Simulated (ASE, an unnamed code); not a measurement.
**What do other settings change for Mo(110)/AlP(110) interface (96 atoms)?**

The cell holds 96 atoms: 48 Mo, 24 Al and 24 P. Its edges and angles: a = 13.382 Å, b = 13.382 Å, c = 20.734 Å, α = 90.0°, β = 90.0°, γ = 109.5°. It derives from Mo and AlP. Bcc Mo(110), 2 repeat layers, 24 surface cells, strained +0.22 and +0.22 %; zinc-blende AlP(110), 3 layers, 8 cells, +0.00 and +0.00 %; outer planes 2.65 Å apart, 12 Å of vacuum above; not relaxed, displaced by a Gaussian of 0.02 Å. Regions: Mo, 48 atoms (48 Mo); AlP, 48 atoms (24 Al and 24 P). Vacuum lies along c.

Geometry: as built.

Reference run: Kohn-Sham DFT, PBE, PAW (set soft_2), plane waves (unnamed code), cutoff 420 eV, k-mesh 2×2×1, cold smearing of 0.15 eV.

| Item | Value |
| --- | --- |
| r.m.s. force component | 0.6114 eV/Å |
| spacing of highest filled and lowest empty level | 0.0161 eV |
| SCF cycles | 9 |
| time | 8.7 min on 4 threads of Arm Neoverse V1, shared host |

Variants, in no order:
A. isolated slab (cell lengthened by the program)
B. cutoff 300 eV
C. Γ point alone
D. support functions medium

Q: Order the variants from the smallest to the largest r.m.s. change of the forces.

D, A, B, C.

```tsv
variant	Δ force, r.m.s. (meV/Å)	share of r.m.s. force (%)
D. support functions medium	0.402	0.0657
A. isolated slab (cell lengthened by the program)	1.90	0.311
B. cutoff 300 eV	4.27	0.699
C. Γ point alone	68.6	11.2
```

The slab bears a dipole and has periodic images along its normal, so a spurious field crosses the vacuum. The main run has no spin polarisation, so moments on Mo can't form in it, and no Hubbard term.

[Logs are printed without paths, hosts, clocks, repeated set-up lines and the standing remarks that a program may print on its own settings, such as how far it seeks lower states.]

[Hosts, paths, dates, database ids (printed as entryN), source tags and the programs' standing remarks are cut or masked in the printed files.]
